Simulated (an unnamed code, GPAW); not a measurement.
# 1T-CoCl2 monolayer: dipole along the normal against field, fitted and tested on a withheld row

System: 1T-CoCl2 monolayer, 2 Cl and 1 Co in the cell. Cell as run: a = 3.432, b = 3.432, c = 18.517 Å, angles 90.0, 90.0, 120.0°, 3 atoms.

Method: unnamed-code plane waves; layer without images along its normal, relaxation of atoms and in-plane cell; induced dipole against applied field (GPAW 26.7.0 and the unnamed code). Settings shared by all rows: cutoff 400 eV. One magnetic start was tried; another order may lie lower. The layer's cell and atoms come from the relaxation; spin-orbit coupling and temperature are left out.

The table, with one value held back:

```
field (V/Å)  dipole along the normal (e·Å)
       -0.2                        -0.0448
       -0.1                        -0.0224
      -0.05                        -0.0112
          0                         0.0004
       0.05                         0.0112
        0.1                              ?
        0.2                         0.0448
        0.3                         0.0672
```

Q: Fit the rows given and predict the dipole along the normal at field = 0.1 V/Å.

**Law.** In a weak field the induced dipole is proportional to the field, so the points should lie on a straight line whose intercept is the permanent dipole. In symbols, p = c0 + c1 F, with dipole along the normal in e·Å.

**Fit.** Least squares on 7 rows: the means are 0.0285714 for F and 0.00645714 for the value; the sums about the means are Sxx = 0.179286 and Sxy = 0.0401486. So c1 = Sxy/Sxx = 0.223936 and c0 = 0.00645714 − c1 × 0.0285714 = 5.8964e-5.

```csv
field (V/Å),computed,fit,computed − fit
-0.2,-0.0448,-0.04473,-0.00007
-0.1,-0.0224,-0.02233,-0.00007
-0.05,-0.0112,-0.01114,-0.00006
0,0.0004,0.00006,0.00034
0.05,0.0112,0.01126,-0.00006
0.2,0.0448,0.04485,-0.00005
0.3,0.0672,0.06724,-0.00004
```

The slope, 0.224 e Å²/V, is the response of the cell; times 14.40 eV Å it is a polarisability volume α of 3.22 Å³. Over the cell's area of 10.2 Å², 4πα/A = 3.97 Å, which in a slab model is d (1 − 1/ε).

**Prediction.** At field = 0.1 V/Å the law predicts 0.02245 e·Å. The computed value is 0.0224 e·Å, within one unit of its last digit of the prediction. The row lies between fitted rows, so this is an interpolation. The miss is of the size of the rounding of the printed values.

Wall times in the study that this comes from, which may hold more runs than are used here (GPAW, whole script, PBE, spin-polarised, CoCl2, 3 atoms, k-mesh 9×9, cutoff 400 eV): 8 runs, 22 to 68 s each, on 1 thread of Intel Xeon Platinum 8488C (Sapphire Rapids), shared host.

[Logs are printed without paths, hosts, clocks, repeated set-up lines and the standing remarks that a program may print on its own settings, such as how far it seeks lower states.]

[Hosts, paths, dates, database ids (printed as entryN), source tags and the programs' standing remarks are cut or masked in the printed files.]
